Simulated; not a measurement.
# One crystal, many levels of theory: GaS/GaS (GaSe type bilayer)

What gap does each level of theory give for GaS/GaS (GaSe type bilayer), and in what time?

Program: an electronic-structure code. Level of theory: density functionals, hybrids and G0W0, plane waves, PAW. Results are calculated unless marked as measured.

### Step 1. Starting point

The cell holds 8 atoms: 4 Ga and 4 S. Cell: a = 3.591 Å, b = 3.591 Å, c = 49.100 Å, α = 90.0°, β = 90.0°, γ = 120.0°. Regions: layer 1 (GaS), 4 atoms (2 Ga and 2 S); layer 2 (GaS), 4 atoms (2 Ga and 2 S). Vacuum lies along c.

The structure was relaxed with PBE-D3(BJ). The runs that relaxed it are not among those shown. The Coulomb interaction is cut off across the vacuum.

The logs state that the PAW files were generated under PBE.

### Step 2. PBE on the 6×6×1 mesh

Levels along a band path and on the mesh show where this functional puts the band edges.

This step: DFT, PBE, plane waves, PAW; PAW set soft_1.

File input.yaml:

```yaml
crystal:
  lattice:
    - [3.5909812061, 0.0, 0.0]
    - [-1.795490603, 3.109880949, 0.0]
    - [0.0, 0.0, 49.1]
  atoms:
    - { symbol: Ga, position: [0.3333333333, 0.6666666667, 0.4404064274] }
    - { symbol: Ga, position: [0.3333333333, 0.6666666667, 0.3905247651] }
    - { symbol: S, position: [0.6666666667, 0.3333333333, 0.4626274404] }
    - { symbol: S, position: [0.6666666667, 0.3333333333, 0.3682742222] }
    - { symbol: Ga, position: [0.0, 0.0, 0.6094752349] }
    - { symbol: Ga, position: [0.0, 0.0, 0.5595935726] }
    - { symbol: S, position: [0.6666666667, 0.3333333333, 0.6317257778] }
    - { symbol: S, position: [0.6666666667, 0.3333333333, 0.5373725596] }
  periodic: [true, true, false]
kpoints:
  mp_grid: { grid: [6, 6, 1] }
  band_path:
    path:
      - [0, 0, 0]
      - [0.5, 0, 0]
      - [0.3333333333333, 0.3333333333333, 0]
      - [0, 0, 0]
    npoints: 10
hamiltonian:
  xc: pbe
  pseudopotentials: { kind: paw, paw: { folder: soft_1 } }
scf:
  occupations: { method: fermi_dirac, width: 0.02 }
  n_extra_bands: 6
output:
  eigenvalues: true
  write_density: true
  write_potential: true
  elf: true
  volumetric_format: npy
```

Command:

```bash
dft run input.yaml --threads 4 --pin off --max-ram 17510MiB --backend cpu --events-out ev --progress --plain --runs-dir out
```

Numbers of over 12 decimals in the logs are rounded to 6 here.

The program printed:

```text
scf.n_extra_bands = 6 over 38 filled bands (N_el = 76.0): the run solves 44 bands
Engine: dft, aarch64-unknown-linux-gnu
Pseudopotentials: kind: paw
Pseudopotential: Ga, paw, valence charge 13, recommended cutoff 420 eV (normal), soft_1/Ga.paw
Pseudopotential: S, paw, valence charge 6, recommended cutoff 420 eV (normal), soft_1/S.paw
Functional definition: PBE
  parameter kappa = 0.804
  parameter beta = 0.066725
  exchange = pbe_x(kappa = kappa, mu = beta*pi^2/3)
  correlation = pbe_c(beta = beta)
Crystal: 8 atoms, lattice volume = 548.325 Å³
Basis set: ecut = 420 eV, 10533 PW (Γ)
Bands: 44, of which v1, the nominal top of the filled ones, is band 38 counted from 1 (37 counted from 0)
Symmetry: 12 space group operations
Space group: P-3m1 (ITA 164), of the structure as read, at distance tolerance 8.2e-5 Å
k-points: 7 of 36
Non-local potential: Ga, projectors of the file, l = 0: 2, l = 1: 2, l = 2: 3, l = 3: 1
Non-local potential: S, projectors of the file, l = 0: 2, l = 1: 2, l = 2: 1
PAW form: soft (Blöchl's): semilocal exchange-correlation on the pseudo side does not see the compensation charge
PAW one-centre angular grid: Ga, 590 points (default); XC on 64 Gauss nodes
PAW one-centre angular grid: S, 110 points (default); XC on 64 Gauss nodes
Initial density: superposition of atomic densities (neutral atoms: chi_scale 0, normalization atom)
Initial wavefunctions: pseudopotential atomic-orbital guess
Functional: x = pbe(κ = 0.804, μ = 0.219515), c = pbe(β = 0.066725)
SCF iter   1: F=—  HF=-18746.431055 eV  |F-HF|=—  |Δ(HF+E_count)|=         —  Δρ=2.46e-2  dr2=3.80e0  ethr=3.10e-3  ⟨swp⟩=12.4  Hψ=1845  notcnv=0
preconditioner: auto → Resta (q_TF=auto, 1.963 Å⁻¹)  ε∞=2.1  [insulator: Δε(μ)=2.436 eV  Ē_g=13.327 eV  σ=0.020 eV  W_gap=1.00  n_scr=30 (ndim 8)  ℏωp=13.8 eV  f_vac=0.661  D(μ)=0.00/eV (n_scr^D=0)  ε∞_Penn≈2.1  vacuum switching on, ρ_ref=1.3e-2 e/Å³]
SCF iter   2: F=—  HF=-18745.609146 eV  |F-HF|=—  |Δ(HF+E_count)|=   8.22e-1  Δρ=1.30e-2  dr2=7.34e-1  ethr=3.10e-3  ⟨swp⟩=5.0  Hψ=810  notcnv=0  defer=14
SCF iter   3: F=—  HF=-18745.557940 eV  |F-HF|=—  |Δ(HF+E_count)|=   5.12e-2  Δρ=5.63e-3  dr2=1.67e-1  ethr=9.66e-4  ⟨swp⟩=4.3  Hψ=666  notcnv=0  defer=14
SCF iter   4: F=—  HF=-18745.546394 eV  |F-HF|=—  |Δ(HF+E_count)|=   1.15e-2  Δρ=1.57e-3  dr2=9.40e-3  ethr=2.20e-4  ⟨swp⟩=3.7  Hψ=732  notcnv=0  defer=14
SCF iter   5: F=—  HF=-18745.547026 eV  |F-HF|=—  |Δ(HF+E_count)|=   6.33e-4  Δρ=3.40e-4  dr2=5.77e-4  ethr=1.24e-5  ⟨swp⟩=2.6  Hψ=665  notcnv=0  defer=14
SCF iter   6: F=—  HF=-18745.546869 eV  |F-HF|=—  |Δ(HF+E_count)|=   1.57e-4  Δρ=1.50e-4  dr2=2.43e-4  ethr=7.59e-7  ⟨swp⟩=3.0  Hψ=759  notcnv=0  defer=14
SCF iter   7: F=—  HF=-18745.546983 eV  |F-HF|=—  |Δ(HF+E_count)|=   1.14e-4  Δρ=9.29e-5  dr2=3.33e-4  ethr=3.20e-7  ⟨swp⟩=3.1  Hψ=618  notcnv=0  defer=14
SCF iter   8: F=—  HF=-18745.546956 eV  |F-HF|=—  |Δ(HF+E_count)|=   2.71e-5  Δρ=2.52e-5  dr2=1.16e-5  ethr=3.20e-7  ⟨swp⟩=2.7  Hψ=408  notcnv=0  defer=14
SCF iter   9: F=—  HF=-18745.546978 eV  |F-HF|=—  |Δ(HF+E_count)|=   2.22e-5  Δρ=1.47e-5  dr2=1.14e-6  ethr=1.53e-8  ⟨swp⟩=3.3  Hψ=703  notcnv=0  defer=14
SCF iter  10: F=-18745.546978 eV  HF=-18745.546978 eV  |F-HF|=3.20e-8  |Δ(HF+E_count)|=   2.34e-7  Δρ=2.58e-6  dr2=4.60e-8  ethr=1.32e-10  ⟨swp⟩=14.6  Hψ=1739  notcnv=0
SCF 1 converged in 10 iterations: F = -18745.546978 eV  dr2 = 4.60e-8
[...]
NSCF: frozen V_eff on 31 k-points
WARN: The output density's exchange-correlation potential varies sharply where the density is thin. Do not read a vacuum level from v_tot or v_xc, or from such a field of the output density. On a cell that repeats whose density bears no net charge and no dipole along the vacuum's axis use v_es (v_loc + v_h of the components); under efield.dipole_correction with no amplitude use v_es + v_field, which holds any externa [...]
SCF converged after 10 iterations
Free energy (F): -18745.546978 eV
Harris-Foulkes:  -18745.546978 eV  (|F-HF|=3.20e-8)
Internal energy: -18745.546978 eV  (E = F + TS)
E sigma→0 (E₀):  -18745.546978 eV
Fermi energy:    -4.925232 eV
--- Per-component energies (eV) ---
  E_band       = -1218.481763
  E_kinetic    = 867.667016
  E_local      = -340609.096377  (includes V_loc(G=0)·N_el)
  E_nonlocal   = -233.469855
  E_hartree    = 170488.055197
  E_xc         = -607.491139
  E_vxc        = -552.668788  (∫ρ·V_xc dr)
  E_paw        = -10400.442747  (= ΣΔE_a)
  E_vpaw       = -1667.039860  (= ΣTr[D̂ρ^β])
  E_aug_tail   = -0.000837  (compensation charges beyond the density's cutoff)
  E_ewald      = 161749.231766
  E_smearing   = -0.000000  (= −TS)
  E_closure    = 0.000000  (closes the sum)
  Σ components = -18745.546978   (vs F -18745.546978, Δ=0.00e0)
--- Band table (eV; the first three rows and the last of 7) ---
  k-point 0: bands = [... 34 lower, -6.9800, -6.9800, -6.6123, -6.1023, -3.7567, -3.5081, -2.6287, -2.5739, ... 2 higher]
  k-point 1: bands = [... 34 lower, -7.3542, -7.3308, -6.4560, -6.0510, -2.7803, -2.6332, -2.3795, -2.3202, ... 2 higher]
  k-point 2: bands = [... 34 lower, -7.9339, -7.9083, -6.8035, -6.5836, -3.5808, -3.4279, -3.0471, -3.0212, ... 2 higher]
  k-point 6: bands = [... 34 lower, -7.9621, -7.6260, -7.6260, -7.6225, -3.5347, -3.5347, -2.3816, -2.3816, ... 2 higher]
```

It took 18 s on 4 threads of Arm Neoverse N1, shared host; peak memory 1 GiB.

This step gave:

```
filled bands                    : 38
gap                             : 2.227 eV
valence top at                  : k = (0.067, 0.067, 0.000)
conduction bottom at            : M
least direct gap                : 2.346 eV
cell height                     : 49.10 Å
thickness between outer atoms   : 12.94 Å
ionisation potential (top face) : 6.040 eV
electron affinity (top face)    : 3.813 eV
```

Over mesh and path the gap is 2.227 eV, from k = (0.067, 0.067, 0.000) to k = (0.500, 0.000, 0.000). The least direct gap found is 2.346 eV, at k = Γ. On the 6×6×1 mesh alone the same run gives 2.238 eV, so that mesh misses an edge of PBE: 2.238 − 2.227 = +0.011 eV. The program's warnings for this run: xc potential rough in thin density.

### Step 3. PBE+SOC on the 6×6×1 mesh

This run has two-component orbitals with spin-orbit coupling.

This step: DFT, PBE with spin-orbit coupling, plane waves, PAW; PAW set soft_1.

Changes to input.yaml since step 2:

```diff
@@ -19,18 +19,17 @@
     path:
-      - [0, 0, 0]
-      - [0.5, 0, 0]
-      - [0.3333333333333, 0.3333333333333, 0]
-      - [0, 0, 0]
-    npoints: 10
+      - [0.0, 0.0, 0.0]
+      - [0.5, 0.0, 0.0]
+      - [0.3333333333, 0.3333333333, 0.0]
+      - [0.0666666667, 0.0666666667, 0.0]
+    npoints: 1
 hamiltonian:
   xc: pbe
-  pseudopotentials: { kind: paw, paw: { folder: soft_1 } }
+  pseudopotentials: { kind: paw_fr, paw: { folder: soft_1 } }
 scf:
-  occupations: { method: fermi_dirac, width: 0.02 }
-  n_extra_bands: 6
+  occupations: { method: fixed }
+  n_extra_bands: 12
+magnetization:
+  noncollinear: true
+  spin_orbit: true
 output:
   eigenvalues: true
-  write_density: true
-  write_potential: true
-  elf: true
-  volumetric_format: npy
```

The program printed:

```text
[...]
non-collinear run that drives no moment, with spin-orbit: no starting moment large enough to seed its density (crystal.atoms[].spin), no starting occupations that ask for one, no magnetisation constraint and no magnetic field, so the semilocal B_xc is pinned to zero
Crystal: 8 atoms, lattice volume = 548.325 Å³
Basis set: ecut = 420 eV, 10533 PW (Γ)
Bands: 88, of which v1, the nominal top of the filled ones, is band 76 counted from 1 (75 counted from 0)
Symmetry: 12 space group operations + 12 with time reversal
[...]
k-points: 7 of 36
Projection manifold: j_resolved (fully-relativistic pseudo-atomic orbitals)
[...]
SCF iter   1: F=—  HF=-18746.760256 eV  |F-HF|=—  |Δ(HF+E_count)|=         —  Δρ=2.46e-2  dr2=3.75e0  dr2_m=0.00e0 (ungated)  ethr=3.10e-3  |M|=0.00e0 ∫|m|=0.00e0 μB  |m|>n=0.0e0 m-floor=0.0e0 τ_xc=0.0e0  β_m=0.30  ⟨swp⟩=6.9  Hψ=1667  notcnv=0  defer=50
[...]
site 3: m = (+0.0000, +0.0000, +0.0000) μB, |m| = 0.0000 μB  (R = 0.97 Å)
  site 4: m = (+0.0000, +0.0000, +0.0000) μB, |m| = 0.0000 μB  (R = 0.97 Å)
  site 5: m = (+0.0000, +0.0000, +0.0000) μB, |m| = 0.0000 μB  (R = 0.97 Å)
  site 6: m = (+0.0000, +0.0000, +0.0000) μB, |m| = 0.0000 μB  (R = 0.97 Å)
  site 7: m = (+0.0000, +0.0000, +0.0000) μB, |m| = 0.0000 μB  (R = 0.97 Å)
Free energy (F): -18745.889099 eV
[...]
Internal energy: -18745.889099 eV  (E = F + TS)
E sigma→0 (E₀):  -18745.889099 eV
Fermi energy:    -6.050001 eV
[...]
--- Band table (eV; the first three rows and the last of 7) ---
  k-point 0: bands = [... 72 lower, -6.6070, -6.6070, -6.0997, -6.0997, -3.7561, -3.7561, -3.5076, -3.5076, ... 8 higher]
  k-point 1: bands = [... 72 lower, -6.4545, -6.4545, -6.0500, -6.0500, -2.7797, -2.7797, -2.6329, -2.6329, ... 8 higher]
  k-point 2: bands = [... 72 lower, -6.8026, -6.8026, -6.5828, -6.5828, -3.5806, -3.5806, -3.4277, -3.4277, ... 8 higher]
  k-point 6: bands = [... 72 lower, -7.6218, -7.6218, -7.6161, -7.6161, -3.5441, -3.5441, -3.5238, -3.5238, ... 8 higher]
[key lines of the parts left out:]
SCF converged after 10 iterations
Magnetization: |M| = 0.0000 μB,  M = (+0.0000, +0.0000, +0.0000) μB
```

The job ended after 76 s (4 threads; peak memory 2.9 GiB).

This step gave:

```
gap                             : 2.226 eV
valence top at                  : k = (0.067, 0.067, 0.000)
conduction bottom at            : M
least direct gap                : 2.344 eV
cell height                     : 49.10 Å
thickness between outer atoms   : 12.94 Å
ionisation potential (top face) : 6.038 eV
electron affinity (top face)    : 3.813 eV
```

Over mesh and listed points the gap is 2.226 eV, from k = (0.067, 0.067, 0.000) to k = (0.500, 0.000, 0.000). The least direct gap found is 2.344 eV, at k = Γ. On the 6×6×1 mesh alone the same run gives 2.237 eV, so that mesh misses an edge of PBE+SOC: 2.237 − 2.226 = +0.011 eV. PBE+SOC against PBE: 2.226 − 2.227 = −0.001 eV, with the same mesh, set of files (read in its fully relativistic form for the spin-orbit run) and cutoff, and both edges at the same k points. The spin-orbit run sees mesh and listed points alone, so its gap is an upper bound: the coupling can move an edge off these points, and the change over the zone, its sign included where it is small, is not known.

### Step 4. HSE06 on the 6×6×1 mesh

HSE06 mixes in a quarter of exact exchange at short range.

This step: DFT, HSE06, plane waves, PAW; PAW set soft_1.

Changes to input.yaml since step 3:

```diff
@@ -25,10 +25,7 @@
 hamiltonian:
-  xc: pbe
-  pseudopotentials: { kind: paw_fr, paw: { folder: soft_1 } }
+  xc: hse06
+  pseudopotentials: { kind: paw, paw: { folder: soft_1 } }
 scf:
   occupations: { method: fixed }
-  n_extra_bands: 12
-magnetization:
-  noncollinear: true
-  spin_orbit: true
+  n_extra_bands: 6
 output:
```

The program printed:

```text
[...]
davidson cushion auto → on  (no smearing: the cushion is to keep the highest requested band from converging to the state above it; pin scf.eigensolver.cushion to override)
Crystal: 8 atoms, lattice volume = 548.325 Å³
Basis set: ecut = 420 eV, 10533 PW (Γ)
Bands: 44, of which v1, the nominal top of the filled ones, is band 38 counted from 1 (37 counted from 0)
Symmetry: 12 space group operations
[...]
k-points: 7 of 36
[...]
k-point 0: bands = [... 34 lower, -7.6734, -7.6734, -7.2217, -6.6851, -3.3379, -3.0777, -2.2140, -2.1495, ... 2 higher]
  k-point 1: bands = [... 34 lower, -8.0791, -8.0537, -7.0736, -6.6462, -2.3104, -2.1568, -2.0214, -1.9428, ... 2 higher]
  k-point 2: bands = [... 34 lower, -8.7131, -8.6854, -7.4429, -7.2043, -3.3772, -3.2148, -2.6087, -2.5894, ... 2 higher]
  k-point 6: bands = [... 34 lower, -8.8046, -8.4328, -8.2958, -8.2958, -3.4139, -3.4139, -1.8773, -1.8773, ... 2 higher]
  the weakly bound empty levels are not read free of the cell's end (exact_exchange)
[key lines of the parts left out:]
Free energy (F): -18749.893546 eV
Fermi energy:    -6.646191 eV
```

Elapsed: 6.1 min, on 4 threads; peak memory 9.7 GiB.

Numbers from this step:

- gap: 2.973 eV
- valence top at: k = (0.067, 0.067, 0.000)
- conduction bottom at: M
- least direct gap: 3.347 eV
- ionisation potential (top face): 6.631 eV
- electron affinity (top face): 3.659 eV
- exact-exchange fraction: 0.25

Over mesh and listed points the gap is 2.973 eV, from k = (0.067, 0.067, 0.000) to k = (0.500, 0.000, 0.000). The least direct gap found is 3.347 eV, at k = Γ. On the 6×6×1 mesh alone the same run gives 2.987 eV, so that mesh misses an edge of HSE06: 2.987 − 2.973 = +0.014 eV. HSE06 against PBE: 2.973 − 2.227 = +0.746 eV, with the same mesh, files and cutoff, and both edges at the same k points.

[end of part 1 of 2]

[Paths, hosts, dates, memory and timing lines, banners, echoed tables and standing remarks are left out of the program output.]

[Logs are printed without paths, hosts, clocks, repeated set-up lines and the standing remarks that a program may print on its own settings, such as how far it seeks lower states.]

[Runs of the session that timed out or met a known fault of the program may be left out.]

[Cells called generated may have been cut or substituted from an entry of the Crystallography Open Database or the Materials Project.]

[Hosts, paths, dates, database ids (printed as entryN), source tags and the programs' standing remarks are cut or masked in the printed files.]
